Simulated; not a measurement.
# CH3 on Au(100), bridge start, 2x2 cell: photoemission fingerprints, part 2 of 4

Aim: how the adsorbate changes the work function, the valence spectrum and the core levels in CH3 on Au(100), bridge start, 2x2 cell. Spin–orbit coupling is left out of the bands throughout.

DFT, PBE, plane-wave PAW, scalar-relativistic; PAW set soft_1.

So far, work function, upper face (eV): step 2 (the clean face) 5.05; step 3 (relaxing the atoms) 4.70.

## (4) Bands by layer

This is the main run. States are solved along the surface zone's path and weighed by where they lie along the normal, since photoemission sees the top layers. The cell holds 4 small cells, so the bands are unfolded.

The input, input.yaml:

```yaml
crystal:
  lattice:
    - [5.8831284195, 0.0, 0.0]
    - [0.0, 5.8831284195, 0.0]
    - [0.0, 0.0, 25.23]
  atoms:
    - { symbol: H, position: [0.170708131, -2.79688e-05, 0.7340367617] }
    - { symbol: H, position: [-0.0951782373, 0.15335214, 0.7329873586] }
    - { symbol: H, position: [-0.095219788, 0.8466640664, 0.7329863546] }
    - { symbol: C, position: [-0.005541711, -3.2401e-06, 0.7201294181] }
    - { symbol: Au, position: [0.0009679761, 6.94e-07, 0.6366376114] }
    - { symbol: Au, position: [0.5007077578, 7.78e-08, 0.6241169003] }
    - { symbol: Au, position: [0.0006584799, 0.5000004007, 0.6241361737] }
    - { symbol: Au, position: [0.5004513487, 0.4999999766, 0.6233276621] }
    - { symbol: Au, position: [0.2465111014, 0.246443751, 0.5446225664] }
    - { symbol: Au, position: [0.7538940195, 0.2466345453, 0.5445929761] }
    - { symbol: Au, position: [0.2465112595, 0.7535562154, 0.5446225163] }
    - { symbol: Au, position: [0.7538937376, 0.7533653211, 0.5445929125] }
    - { symbol: Au, position: [0.0, 0.0, 0.462148236] }
    - { symbol: Au, position: [0.5, 0.0, 0.462148236] }
    - { symbol: Au, position: [0.0, 0.5, 0.462148236] }
    - { symbol: Au, position: [0.5, 0.5, 0.462148236] }
    - { symbol: Au, position: [0.25, 0.25, 0.379706698] }
    - { symbol: Au, position: [0.75, 0.25, 0.379706698] }
    - { symbol: Au, position: [0.25, 0.75, 0.379706698] }
    - { symbol: Au, position: [0.75, 0.75, 0.379706698] }
    - { symbol: Au, position: [0.0, 0.0, 0.297265161] }
    - { symbol: Au, position: [0.5, 0.0, 0.297265161] }
    - { symbol: Au, position: [0.0, 0.5, 0.297265161] }
    - { symbol: Au, position: [0.5, 0.5, 0.297265161] }
kpoints:
  mp_grid: { grid: [6, 6, 1] }
scf:
  occupations: { method: fermi_dirac, width: 0.05 }
  n_extra_bands: 26
hamiltonian:
  xc: pbe
  pseudopotentials: { kind: paw, paw: { folder: soft_1 } }
output:
  forces: true
  write_potential: true
  volumetric_format: []
  dos:
    projected:
      site_lists:
        adsorbate: [0, 1, 2, 3]
        layer_1: [4, 5, 6, 7]
        layer_2: [8, 9, 10, 11]
        layer_3: [12, 13, 14, 15]
        other_layers: [16, 17, 18, 19, 20, 21, 22, 23]
    de: 0.05
    e_range: [-30, 12]
    method: { smearing: { sigma: 0.15, scheme: gaussian } }
  eigenstates:
    kpoints:
      - [0.0, 0.0, 0.0]
      - [-0.07142857, -0.07142857, 0.0]
      - [-0.14285714, -0.14285714, 0.0]
      - [-0.21428571, -0.21428571, 0.0]
      - [-0.28571429, -0.28571429, 0.0]
      - [-0.35714286, -0.35714286, 0.0]
      # [... 24 more points ...]
      - [0.0, -0.2, 0.0]
      - [0.0, -0.1, 0.0]
    e_range: [-8.0, 4.0]
    unfold:
      supercell_matrix: [[2, 0, 0], [0, 2, 0], [0, 0, 1]]
      layers:
        axis: 3
        edges: [0.138724, 0.414188, 0.414288, 0.583874, 0.583974, 0.892576]
efield:
  axis: 3
  dipole_correction: true
```

Launch:

```sh
> dft run input.yaml --threads 8 --pin off --max-ram 40960MiB --backend cuda --events-out ev --progress --plain --runs-dir out
```

Numbers of over 12 decimals in the logs are rounded to 6 here.

Log:

```text
[...]
Crystal: 24 atoms, lattice volume = 873.241 Å³
Basis set: ecut = 420 eV, 17009 PW (Γ), exchange–correlation on 80×80×360 points (8 copies of the dense FFT grid, shifted against one another)
Bands: 220, of which v1, the nominal top of the filled ones, is band 194 counted from 1 (193 counted from 0)
Symmetry: 1 space group operations
[...]
k-points: 20 of 36 (time reversal used)
[...]
SCF iter   1: F=—  HF=-263327.860816 eV  |F-HF|=—  |Δ(HF+E_count)|=         —  Δρ=5.08e-2  dr2=3.53e1  ethr=3.10e-3  p=0.000 e·Å  D=4.59e-7 V/Å  ΔV_dip=-0.00 eV  dr2_dipole=9.37e-1  V_vac-E_F(+/−)=4.32/4.32 eV  ⟨swp⟩=6.1  Hψ=16475  notcnv=0  defer=117
[...]
SCF iter   6: F=—  HF=-263319.131486 eV  |F-HF|=—  |Δ(HF+E_count)|=   4.52e-4  Δρ=4.43e-4  dr2=2.69e-3  ethr=3.13e-6  p=0.084 e·Å  D=1.74e-2 V/Å  ΔV_dip=-0.44 eV  dr2_dipole=6.92e-4  V_vac-E_F(+/−)=4.70/5.14 eV  ⟨swp⟩=2.3  Hψ=7016  notcnv=0  defer=329
[...]
SCF 1 converged in 11 iterations: F = -263319.132454 eV  dr2 = 6.31e-8
[...]
SCF converged after 11 iterations
[...]
```

Run time: 7.4 s. Hardware: 1 × NVIDIA GB200 with 8 threads of Arm Neoverse V2, shared host; peak memory 4.6 GiB.

Reading the cycles: dr2 is the Hartree energy of the density residual (eV), the measure of convergence; HF is the Harris–Foulkes estimate of the energy, which meets the free energy F at convergence.

This step gave:

```
Fermi energy           : 5.125 eV
DOS at the Fermi level : 7.518 states/eV/cell
```

A(k,E), total over k along the path and E. Zero: Fermi level.

Ten even steps from '0' (0.1 eV⁻¹) to '9' (10.6 eV⁻¹), each cell a mean:
```
00101001000000000100011000010210200
11010000000000000000010111112002001
10100000000001110000001000000120121
00001000000000000000001000012202200
00010001000001110000000200221130000
00000000000000000000000033323200000
00001010000000000000000144310000000
00010101000001100000000110000000000
33101010100100000110001200000000133
66532222233234544333334111123345666
77997433335777776555576777655557877
33469974555555555666554334444466433
43322599667767677765533443334653334
00123124775444544445676555655432100
22212445557754445689887777655322222
12234455433333333344455667775443221
44545556763222222222211222234444444
44446763355432223444333222235655444
66653211102344444322112222233355666
21000001110012221100123333200000012
00000000101000000011110000000000000
00000000010110001101000000000000000
```
Columns: k along the path (Å⁻¹) from 0 to 3.65; rows upwards: E (eV) from -7.7 to 2.97.

A(k,E), top over k along the path and E. Zero: Fermi level.

Ten even steps from '0' (0.02 eV⁻¹) to '9' (2.41 eV⁻¹), each cell a mean:
```
00101001000100000100011110110310300
11010000000010001000001111112103001
10100000000001210010000011001130011
00001010001000000000001000022201100
00010001000000001000011211321110000
00000000000000000000000044211100000
00001010000000001000110122210000000
11010101000001110000000210000000001
54101010101100000110001100000000145
23542222122234444322334111112234632
55675533446899898765576776544446655
33459986676555456777775445665586433
55433699766655555556654554445743455
11233236874433433445766556666433111
22222455556532223456444555555322222
33355544333345554443344444555654333
66654433453333333322222333333445666
66555664456543334455655444445555566
22211101101244444321111221111112222
00000000010001110000001111000000000
00000000001000000011000000000000000
00000000000110001100000000000000000
```
Columns: k along the path (Å⁻¹) from 0 to 3.65; rows upwards: E (eV) from -7.7 to 2.97.

A(k,E), middle over k along the path and E. Zero: Fermi level.

Ten even steps from '0' (0.01 eV⁻¹) to '9' (5.09 eV⁻¹), each cell a mean:
```
00100000000000000000010000000110100
11010000000000000000010000001001001
20000000000000000000001000000010132
01001000000000000000001000011102200
00000000000000000000000200111131000
00000000000000000000000011123200000
00000000000000000000000144420000000
00010101000000000000000010000000000
00001000100100000010000200000000000
77422222222223333222223111122334577
56786322222344443223354555544445765
33356642333454445544333232222225333
22222477445556566543222222222343222
00012112564444444433454333444431000
11111333446665556679987665445321111
11122355433222222244456778874322111
22223457853211111212211111233322222
22346873354321112232221111124654322
78875211102433333322211111145578887
22100012010022222100124444410000122
00000000201000000011120000000000000
00000000020110001101100000000000000
```
Columns: k along the path (Å⁻¹) from 0 to 3.65; rows upwards: E (eV) from -7.7 to 2.97.

A(k,E), bottom over k along the path and E. Zero: Fermi level.

Values in eV⁻¹, 12 rows by 16 columns, each cell a mean:
```
0.33 0.41 0.23 0.25 0.19 0.23 0.03 0.17 0.20 0.38 0.77 0.79 0.72 0.64 0.82 0.21
0.51 0.29 0.33 0.19 0.29 0.24 0.25 0.28 0.30 0.16 0.36 0.17 0.35 0.82 0.56 0.64
0.08 0.37 0.24 0.25 0.14 0.31 0.49 0.35 0.18 0.23 0.51 0.51 1.04 0.83 0.41 0.05
0.07 0.28 0.31 0.28 0.26 0.22 0.15 0.21 0.19 0.23 0.34 1.61 0.79 0.20 0.06 0.07
1.17 0.53 0.48 0.45 0.37 0.36 0.34 0.29 0.37 0.25 0.72 0.17 0.13 0.14 0.44 1.17
2.98 3.16 1.88 1.49 2.00 2.80 3.16 2.90 2.31 2.46 2.56 2.22 1.98 2.11 2.99 2.98
1.73 1.89 3.53 3.22 2.71 2.68 2.59 2.77 2.65 2.23 1.63 1.63 1.84 2.46 2.09 1.74
0.40 0.83 1.13 2.33 2.89 2.16 1.88 1.96 2.80 3.33 2.87 2.56 2.50 1.75 0.89 0.40
1.11 1.42 1.98 2.40 1.62 1.35 1.40 1.43 1.49 1.55 1.85 2.15 2.39 1.96 1.38 1.11
2.24 2.27 2.06 1.42 1.65 1.58 1.22 1.41 1.46 1.08 1.01 1.06 1.26 1.92 2.20 2.24
0.97 0.66 0.35 0.44 0.41 0.65 1.12 0.84 0.47 0.76 0.99 0.89 0.60 0.34 0.67 0.97
0.05 0.04 0.04 0.13 0.39 0.48 0.28 0.43 0.51 0.34 0.09 0.06 0.04 0.04 0.04 0.05
```
Columns: k along the path (Å⁻¹) from 0 to 3.65; rows upwards: E (eV) from -7.7 to 2.97.

Peaks of A(k,E) at the labelled points: for each region the eleven nearest the zero at most, each over 6 % of that point's highest, less those above the energy where the solved bands run out; weight and spread sum the levels within three half widths or 0.3 eV, so near peaks share levels. Peaks of the spectral function, the first 40 of 130 rows:

| point | weight on | E (eV) | A (1/eV) | weight near the peak | rms spread of levels (eV) |
| --- | --- | --- | --- | --- | --- |
| M | total | -4.3 | 6.544 | 2 | 0.084 |
| M | total | -3.08 | 8.087 | 2.803 | 0.116 |
| M | total | -2.88 | 5.074 | 3.576 | 0.181 |
| M | total | -2.64 | 5.18 | 2.206 | 0.147 |
| M | total | -2.26 | 5.28 | 4.333 | 0.172 |
| M | total | -2 | 13.05 | 4.64 | 0.111 |
| M | total | -1.6 | 12.74 | 3.196 | 0.068 |
| M | total | -1.28 | 5.455 | 1.891 | 0.074 |
| M | total | -1.14 | 5.375 | 1.891 | 0.074 |
| M | total | -0.72 | 0.802 | 0.097 | 0 |
| M | total | 2.02 | 7.864 | 2.002 | 0.032 |
| M | top | -3.62 | 0.361 | 0.14 | 0.139 |
| M | top | -3.36 | 0.56 | 0.671 | 0.173 |
| M | top | -3.08 | 2.326 | 0.871 | 0.131 |
| M | top | -2.88 | 1.454 | 0.911 | 0.15 |
| M | top | -2.66 | 0.85 | 0.443 | 0.145 |
| M | top | -2.28 | 1.586 | 0.769 | 0.169 |
| M | top | -1.98 | 2.001 | 0.631 | 0.106 |
| M | top | -1.28 | 3.595 | 0.89 | 0 |
| M | top | -0.7 | 0.465 | 0.093 | 0 |
| M | top | 2.02 | 1.13 | 0.304 | 0.076 |
| M | middle | -6.02 | 5.666 | 2.53 | 0.149 |
| M | middle | -5.82 | 2.611 | 1.722 | 0.09 |
| M | middle | -5.48 | 1.331 | 0.798 | 0.115 |
| M | middle | -5.22 | 2.504 | 0.987 | 0.145 |
| M | middle | -4.3 | 2.439 | 0.743 | 0.08 |
| M | middle | -3.06 | 2.139 | 0.857 | 0.101 |
| M | middle | -2.88 | 2.178 | 1.285 | 0.18 |
| M | middle | -2.64 | 2.336 | 1.017 | 0.137 |
| M | middle | -2 | 5.686 | 1.792 | 0.084 |
| M | middle | -1.62 | 8.113 | 2.074 | 0.054 |
| M | middle | 2.02 | 4.001 | 1.01 | 0.013 |
| M | bottom | -5.48 | 2.216 | 1.411 | 0.109 |
| M | bottom | -5.24 | 3.809 | 1.906 | 0.155 |
| M | bottom | -5.04 | 2.61 | 1.543 | 0.11 |
| M | bottom | -4.3 | 2.336 | 0.691 | 0.077 |
| M | bottom | -3.08 | 3.646 | 1.054 | 0.089 |
| M | bottom | -2.62 | 2.016 | 0.745 | 0.142 |
| M | bottom | -2.26 | 2.27 | 1.913 | 0.169 |
| M | bottom | -2 | 5.383 | 1.98 | 0.108 |

The DOS has structure finer than the step of the table below, so its rows give means over 0.5 eV, whole bins alone (the curve runs from -14.1 to 5.47 eV). Peaks (eV: height): total -5.53: 43.2, -4.03: 56.7, -2.02: 58.2, 4.78: 13.2; Au 5d -4.03: 53.6, -2.02: 56.2; Au 6s -6.53: 5.41, -6.12: 6.66, 2.38: 5.31, 2.88: 4.92; Au 6p* 1.57: 3.86, 2.88: 4.79, 4.78: 9.76; C 2p -5.53: 5.00.

* holds the states left over by the projection beside any projected weight of its own. Table of DOS by E, zero at the Fermi level; means over each step; values in states/eV/cell:

| E (eV) | total | Au 5d | Au 6s | Au 6p* | C 2p | H 1s | C 2s |
| --- | --- | --- | --- | --- | --- | --- | --- |
| -13.0 | 0 | 0 | 0 | 0 | 0 | 0 | 0 |
| -12.5 | 1.17 | 0.0317 | 0.0296 | 0.00154 | 0.00235 | 0.442 | 0.639 |
| -12.0 | 2.83 | 0.0769 | 0.0719 | 0.00550 | 0.00572 | 1.07 | 1.55 |
| -11.5 | 0.00114 | 0 | 2.9e-5 | 2.1e-5 | 0 | 4.3e-4 | 6.3e-4 |
| -11.0 | 0 | 0 | 0 | 0 | 0 | 0 | 0 |
| -10.5 | 0 | 0 | 0 | 0 | 0 | 0 | 0 |
| -10.0 | 0 | 0 | 0 | 0 | 0 | 0 | 0 |
| -9.5 | 1.1e-4 | 0 | 1.0e-4 | 0 | 0 | 0 | 0 |
| -9.0 | 0.324 | 0.00129 | 0.320 | 0.00220 | 1.5e-4 | 2.2e-4 | 1.6e-4 |
| -8.5 | 1.18 | 0.0135 | 1.15 | 0.00996 | 5.7e-4 | 6.8e-4 | 4.8e-4 |
| -8.0 | 1.41 | 0.0457 | 1.35 | 0.0157 | 0.00103 | 8.7e-4 | 5.4e-4 |
| -7.5 | 2.97 | 0.214 | 2.71 | 0.0394 | 0.00373 | 0.00245 | 0.00137 |
| -7.0 | 4.36 | 0.969 | 3.32 | 0.0554 | 0.00571 | 0.00272 | 0.00119 |
| -6.5 | 11.4 | 6.54 | 4.77 | 0.0940 | 0.0173 | 0.00706 | 0.00139 |
| -6.0 | 28.1 | 21.7 | 5.79 | 0.199 | 0.256 | 0.129 | 0.00262 |
| -5.5 | 40.1 | 30.7 | 3.89 | 0.392 | 3.29 | 1.84 | 0.00345 |
| -5.0 | 34.4 | 31.0 | 1.76 | 0.417 | 0.829 | 0.417 | 7.6e-4 |
| -4.5 | 44.6 | 41.8 | 1.44 | 0.508 | 0.628 | 0.219 | 4.9e-4 |
| -4.0 | 51.5 | 48.5 | 1.86 | 0.665 | 0.310 | 0.107 | 0.00113 |
| -3.5 | 44.6 | 42.0 | 1.52 | 0.591 | 0.333 | 0.125 | 0.00131 |
| -3.0 | 47.9 | 45.6 | 1.31 | 0.476 | 0.321 | 0.150 | 0.00177 |
| -2.5 | 50.8 | 48.6 | 1.48 | 0.389 | 0.240 | 0.167 | 0.00275 |
| -2.0 | 52.7 | 50.6 | 1.65 | 0.268 | 0.110 | 0.0460 | 0.00141 |
| -1.5 | 17.2 | 14.7 | 2.11 | 0.266 | 0.133 | 0.00962 | 0.00234 |
| -1.0 | 6.81 | 3.65 | 2.56 | 0.397 | 0.187 | 0.00694 | 0.00614 |
| -0.5 | 5.86 | 2.17 | 2.69 | 0.729 | 0.254 | 0.00601 | 0.0134 |
| 0.0 | 6.97 | 2.26 | 3.24 | 1.14 | 0.297 | 0.00525 | 0.0245 |
| 0.5 | 6.20 | 1.46 | 3.04 | 1.51 | 0.160 | 0.00765 | 0.0211 |
| 1.0 | 6.00 | 1.11 | 3.16 | 1.52 | 0.162 | 0.0123 | 0.0297 |
| 1.5 | 7.40 | 1.04 | 3.36 | 2.83 | 0.119 | 0.0216 | 0.0332 |
| 2.0 | 6.34 | 0.739 | 3.29 | 2.18 | 0.0748 | 0.0341 | 0.0279 |
| 2.5 | 7.62 | 0.852 | 4.34 | 2.28 | 0.0712 | 0.0419 | 0.0349 |
| 3.0 | 9.04 | 0.673 | 4.17 | 4.01 | 0.0928 | 0.0520 | 0.0413 |
| 3.5 | 4.77 | 0.271 | 1.58 | 2.72 | 0.0669 | 0.0697 | 0.0640 |
| 4.0 | 6.67 | 0.292 | 1.67 | 4.41 | 0.0711 | 0.130 | 0.101 |
| 4.5 | 9.29 | 0.327 | 1.47 | 7.12 | 0.0789 | 0.216 | 0.0755 |
| 5.0 | 10.7 | 0.257 | 1.95 | 8.07 | 0.108 | 0.275 | 0.0671 |

Sums over each group's atoms; a table of it gives point samples, which can step over narrow peaks. Table of DOS of the group by E, zero at the Fermi level; 7 of 11 lines; values in states/eV:

| E (eV) | other layers: Au 5d | layer 2: Au 5d | layer 3: Au 5d | layer 1: Au 5d | other layers: Au 6s | layer 1: Au 6s | layer 2: Au 6s |
| --- | --- | --- | --- | --- | --- | --- | --- |
| -13 | 0 | 0 | 0 | 0 | 0 | 0 | 0 |
| -12 | 0 | 2.3e-4 | 0 | 0.0796 | 0 | 0.0740 | 5.5e-4 |
| -11 | 0 | 0 | 0 | 0 | 0 | 0 | 0 |
| -10 | 0 | 0 | 0 | 0 | 0 | 0 | 0 |
| -9 | 3.0e-4 | 3.0e-4 | 1.5e-4 | 1.6e-4 | 0.0745 | 0.0131 | 0.0664 |
| -8 | 0.0139 | 0.00943 | 0.00522 | 0.00653 | 0.370 | 0.0742 | 0.320 |
| -7 | 0.270 | 0.220 | 0.286 | 0.0927 | 1.25 | 0.320 | 0.980 |
| -6 | 6.78 | 6.05 | 7.36 | 1.93 | 2.35 | 1.09 | 1.25 |
| -5 | 12.3 | 7.22 | 5.50 | 5.09 | 0.777 | 0.453 | 0.212 |
| -4 | 19.5 | 9.87 | 12.2 | 8.87 | 0.737 | 0.461 | 0.321 |
| -3 | 19.2 | 6.33 | 8.94 | 11.3 | 0.589 | 0.373 | 0.104 |
| -2 | 23.0 | 10.3 | 9.75 | 9.47 | 0.740 | 0.522 | 0.195 |
| -1 | 1.43 | 0.650 | 0.635 | 0.721 | 1.12 | 0.579 | 0.458 |
| 0 | 0.830 | 0.459 | 0.542 | 0.570 | 1.50 | 0.730 | 0.564 |
| 1 | 0.427 | 0.246 | 0.248 | 0.242 | 1.48 | 0.623 | 0.715 |
| 2 | 0.265 | 0.144 | 0.128 | 0.146 | 1.25 | 0.632 | 0.536 |
| 3 | 0.294 | 0.130 | 0.131 | 0.147 | 1.77 | 0.849 | 0.778 |
| 4 | 0.0968 | 0.0634 | 0.0625 | 0.0661 | 0.607 | 0.444 | 0.284 |
| 5 | 0.0768 | 0.0540 | 0.0631 | 0.0475 | 0.542 | 0.222 | 0.533 |

This run's widths, added to any smearing of the DOS itself: Gaussian 0.45 eV, Lorentzian 0.1 eV plus 0.03 an eV of depth. Intensity against binding energy, zero at the Fermi level; values in % of the maximum within 13 eV:

| binding energy (eV) | 21.2 eV | 40.8 eV | 400 eV | 1486.7 eV | 9251.7 eV |
| --- | --- | --- | --- | --- | --- |
| -1.0 | 0.829 | 0.776 | 0.810 | 0.774 | 0.812 |
| -0.5 | 1.32 | 1.19 | 1.28 | 1.18 | 1.30 |
| 0.0 | 5.82 | 4.54 | 5.59 | 4.36 | 5.82 |
| 0.5 | 9.34 | 7.53 | 9.25 | 7.38 | 9.68 |
| 1.0 | 13.6 | 12.2 | 14.1 | 12.5 | 14.6 |
| 1.5 | 38.2 | 37.0 | 39.0 | 38.2 | 39.6 |
| 2.0 | 91.6 | 89.8 | 92.5 | 92.9 | 93.3 |
| 2.5 | 98.9 | 99.6 | 98.0 | 97.4 | 96.9 |
| 3.0 | 94.3 | 94.0 | 92.5 | 92.0 | 91.5 |
| 3.5 | 89.6 | 88.7 | 87.9 | 87.3 | 87.2 |
| 4.0 | 94.4 | 91.0 | 92.7 | 92.5 | 92.7 |
| 4.5 | 87.7 | 82.2 | 82.8 | 82.3 | 82.4 |
| 5.0 | 77.2 | 66.4 | 66.0 | 64.8 | 65.7 |
| 5.5 | 85.3 | 63.4 | 61.8 | 58.8 | 61.3 |
| 6.0 | 48.5 | 40.7 | 45.2 | 42.4 | 46.3 |
| 6.5 | 18.8 | 16.4 | 21.0 | 18.6 | 22.4 |
| 7.0 | 6.58 | 5.60 | 8.60 | 6.71 | 9.56 |
| 7.5 | 2.98 | 2.44 | 4.63 | 3.15 | 5.33 |
| 8.0 | 1.74 | 1.42 | 2.81 | 1.84 | 3.24 |
| 8.5 | 1.17 | 0.963 | 1.94 | 1.25 | 2.22 |
| 9.0 | 0.829 | 0.720 | 1.19 | 0.828 | 1.26 |
| 9.5 | 0.622 | 0.579 | 0.771 | 0.583 | 0.709 |
| 10.0 | 0.498 | 0.497 | 0.663 | 0.465 | 0.527 |
| 10.5 | 0.411 | 0.466 | 0.682 | 0.392 | 0.427 |
| 11.0 | 0.347 | 0.524 | 0.922 | 0.352 | 0.367 |
| 11.5 | - | 0.995 | 2.26 | 0.399 | 0.363 |
| 12.0 | - | 3.22 | 8.31 | 0.765 | 0.536 |
| 12.5 | - | 2.42 | 6.19 | 0.599 | 0.430 |
| 13.0 | - | 0.664 | 1.50 | 0.266 | 0.239 |
| 13.5 | - | 0.329 | 0.630 | 0.191 | 0.188 |
| 14.0 | - | 0.229 | 0.387 | 0.159 | 0.162 |

Maxima picked by a test of local sharpness, so broad peaks and shoulders can be missing; peaks within 0.45 eV of a curve's cut are left out. Valence peaks, by row:

| photon energy (eV) | binding energy (eV) | height (% of the maximum within 13 eV) | main shell | its share (%) |
| --- | --- | --- | --- | --- |
| 21.2 | 5.45 | 86.47 | Au 5d | 65.54 |
| 21.2 | 4.1 | 94.91 | Au 5d | 94.51 |
| 21.2 | 2.3 | 100 | Au 5d | 97.05 |
| 40.8 | 4.05 | 91.15 | Au 5d | 98.49 |
| 40.8 | 2.4 | 100 | Au 5d | 99.15 |
| 400 | 12.2 | 9.625 | C 2s | 93.82 |
| 400 | 4.05 | 93 | Au 5d | 97.86 |
| 400 | 2.25 | 100 | Au 5d | 98.26 |
| 1487 | 4.05 | 92.85 | Au 5d | 99.39 |
| 1487 | 2.25 | 100 | Au 5d | 99.48 |
| 9252 | 4.05 | 93.07 | Au 5d | 97.55 |
| 9252 | 2.25 | 100 | Au 5d | 97.91 |

From the Fermi level. Table of planar mean, electrostatic potential by z:

| z (Å) | planar mean, electrostatic potential (eV) |
| --- | --- |
| 0.0 | 4.85 |
| 0.5 | 4.94 |
| 1.0 | 5.02 |
| 1.5 | 5.11 |
| 2.0 | 5.14 |
| 2.5 | 5.14 |
| 3.0 | 5.14 |
| 3.5 | 5.14 |
| 4.0 | 5.14 |
| 4.5 | 5.13 |
| 5.0 | 5.09 |
| 5.5 | 4.94 |
| 6.0 | 4.32 |
| 6.5 | 1.52 |
| 7.0 | -7.81 |
| 7.5 | -12.6 |
| 8.0 | -8.20 |
| 8.5 | -1.00 |
| 9.0 | -7.07 |
| 9.5 | -12.9 |
| 10.0 | -9.79 |
| 10.5 | -1.57 |
| 11.0 | -5.61 |
| 11.5 | -12.6 |
| 12.0 | -10.9 |
| 12.5 | -2.56 |
| 13.0 | -4.16 |
| 13.5 | -12.0 |
| 14.0 | -11.8 |
| 14.5 | -3.89 |
| 15.0 | -2.97 |
| 15.5 | -10.5 |
| 16.0 | -11.7 |
| 16.5 | -4.10 |
| 17.0 | 2.70 |
| 17.5 | 3.87 |
| 18.0 | 2.14 |
| 18.5 | 1.06 |
| 19.0 | 3.84 |
| 19.5 | 4.54 |
| 20.0 | 4.66 |
| 20.5 | 4.69 |
| 21.0 | 4.69 |
| 21.5 | 4.70 |
| 22.0 | 4.70 |
| 22.5 | 4.70 |
| 23.0 | 4.70 |
| 23.5 | 4.70 |
| 24.0 | 4.70 |
| 24.5 | 4.72 |
| 25.0 | 4.81 |

(Part 2 of 4 ends here.)

[Logs are printed without paths, hosts, clocks, repeated set-up lines and the standing remarks that a program may print on its own settings, such as how far it seeks lower states.]

[Hosts, paths, dates, database ids (printed as entryN), source tags and the programs' standing remarks are cut or masked in the printed files.]

[Maps of the electrostatic potential energy from the program leave out the sawtooth potential of an applied field or a dipole correction, so their vacuum need not be flat; work functions include it.]
